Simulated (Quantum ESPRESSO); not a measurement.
**NiTe2 monolayer: parallel and opposed starts**

Aim: find out whether NiTe2 monolayer keeps magnetic moments.

Program: Quantum ESPRESSO 7.5. Level of theory: PBE with U = 4.5 eV on Ni d, ortho-atomic projectors; plane waves, U on orthogonalised atomic orbitals unless named otherwise, collinear spin, no spin–orbit coupling. Results are calculated unless marked as measured.

Report form: the programs' logs are mostly left out.

### 1. The starting structure

The cell holds 3 atoms: 1 Ni and 2 Te. Cell: a = 3.861 Å, b = 3.861 Å, c = 17.648 Å, α = 90.0°, β = 90.0°, γ = 120.0°. It derives from NiTe2. one layer cut from the bulk crystal, unrelaxed, 15 A of vacuum. Vacuum lies along c.

### 2. Which atoms carry moments

One run in the crystal's own cell, under PBE with U = 4.5 eV on Ni d, ortho-atomic projectors, Quantum ESPRESSO with GBRV potentials, shows which elements keep a moment. Transition or f elements with 0.3 μB or more enter the spin model; moments induced on other atoms do not.

pw.in reads:

```
&control
  calculation = 'scf'
  prefix = 'pw'
  outdir = './tmp/'
  pseudo_dir = './pseudo/'
  verbosity = 'low'
/
&system
  ibrav = 0
  nat = 3
  ntyp = 2
  ecutwfc = 45
  ecutrho = 360
  nbnd = 25
  occupations = 'smearing'
  smearing = 'fd'
  degauss = 0.00367493
  nspin = 2
  starting_magnetization(1) = 0.1111
/
&electrons
  conv_thr = 7.5e-09
  electron_maxstep = 120
  mixing_beta = 0.3
  mixing_mode = 'plain'
/
ATOMIC_SPECIES
  Ni 58.6934 Ni.upf
  Te 127.6000 Te.upf
CELL_PARAMETERS angstrom
  3.86099995 0.00000000 0.00000000
  -1.93049998 3.34372404 0.00000000
  0.00000000 0.00000000 17.64850000
ATOMIC_POSITIONS crystal
  Ni 0.00000000 0.00000000 0.50000000
  Te 0.66666667 0.33333333 0.57503500
  Te 0.33333333 0.66666667 0.42496500
K_POINTS automatic
  7 7 1 0 0 0
HUBBARD {ortho-atomic}
U Ni-3d 4.5
```

The run is started by

```sh
> OMP_NUM_THREADS=1 mpirun -n 4 pw.x -nk 4 -in pw.in > pw.out
```

Elapsed: 42 s, on 4 MPI ranks of Arm Neoverse V2, shared host; peak memory 1.2 GiB; 2.8 min of CPU time.

No atom keeps a moment above 0.05 μB.

The run ends non-magnetic; no element reaches 0.3 μB.

### 3. Parallel start

The parallel start is run again with a narrower occupation width, which is kinder to small moments.

Edit pw.in of step 2 so:

```diff
@@ -16,3 +16,3 @@
   smearing = 'fd'
-  degauss = 0.00367493
+  degauss = 0.00293995
   nspin = 2
```

It took 39 s on 4 MPI ranks; peak memory 1.2 GiB; 2.6 min of CPU time.

Spin moment in the sphere by atom:

```
atom  spin moment in the sphere (μB)
 Ni1                          0.0997
 Te2                         -0.0102
 Te3                         -0.0102
```

The run ends weakly magnetic.

### 4. Compensated q=(0,1/2,0) +− start

Some crystals lose a parallel moment but keep an opposed one, so this pattern is tried.

pw.in reads:

```
&control
  calculation = 'scf'
  prefix = 'pw'
  outdir = './tmp/'
  pseudo_dir = './pseudo/'
  verbosity = 'low'
/
&system
  ibrav = 0
  nat = 6
  ntyp = 3
  ecutwfc = 45
  ecutrho = 360
  nbnd = 42
  occupations = 'smearing'
  smearing = 'fd'
  degauss = 0.00293995
  nspin = 2
  starting_magnetization(1) = 0.1111
  starting_magnetization(2) = -0.1111
/
&electrons
  conv_thr = 1.5e-08
  electron_maxstep = 120
  mixing_beta = 0.3
  mixing_mode = 'plain'
/
ATOMIC_SPECIES
  Ni1 58.6934 Ni.upf
  Ni2 58.6934 Ni.upf
  Te 127.6000 Te.upf
CELL_PARAMETERS angstrom
  3.86099995 0.00000000 0.00000000
  -3.86099995 6.68744808 0.00000000
  0.00000000 0.00000000 17.64850000
ATOMIC_POSITIONS crystal
  Ni1 0.00000000 0.00000000 0.50000000
  Ni2 0.00000000 0.50000000 0.50000000
  Te 0.66666667 0.16666667 0.57503500
  Te 0.66666667 0.66666667 0.57503500
  Te 0.33333333 0.33333333 0.42496500
  Te 0.33333333 0.83333333 0.42496500
K_POINTS automatic
  8 4 1 0 0 0
HUBBARD {ortho-atomic}
U Ni1-3d 4.5
U Ni2-3d 4.5
```

It took 4.4 min on 4 MPI ranks; peak memory 2.5 GiB; 18 min of CPU time.

No atom keeps a moment above 0.05 μB.

The run ends non-magnetic.

### 5. Results

* start “parallel +”: weakly magnetic, largest moment 0.1 μB, 3.5 meV an atom
* start “compensated q=(0,1/2,0) +−”: non-magnetic, largest moment 0.001 μB, 0.0 meV an atom

**Reading.** NiTe2 monolayer kept no moment of 0.3 μB in the first parallel run. Of the further starts the lowest ends non-magnetic. Moments of this size hang on the mesh and the occupation width. Energies are taken at zero occupation width, and those of different cells carry their own mesh errors.

[Logs and program files are shortened in this print: banners, set-up blocks, solver, clock and traceback lines can be left out without a mark of their own.]

[Logs are printed without paths, hosts, clocks, repeated set-up lines and the standing remarks that a program may print on its own settings, such as how far it seeks lower states.]

[Hosts, paths, dates, database ids (printed as entryN), source tags and the programs' standing remarks are cut or masked in the printed files.]

[Where a cell is said to come from a database of computed structures, the database is the Materials Project.]
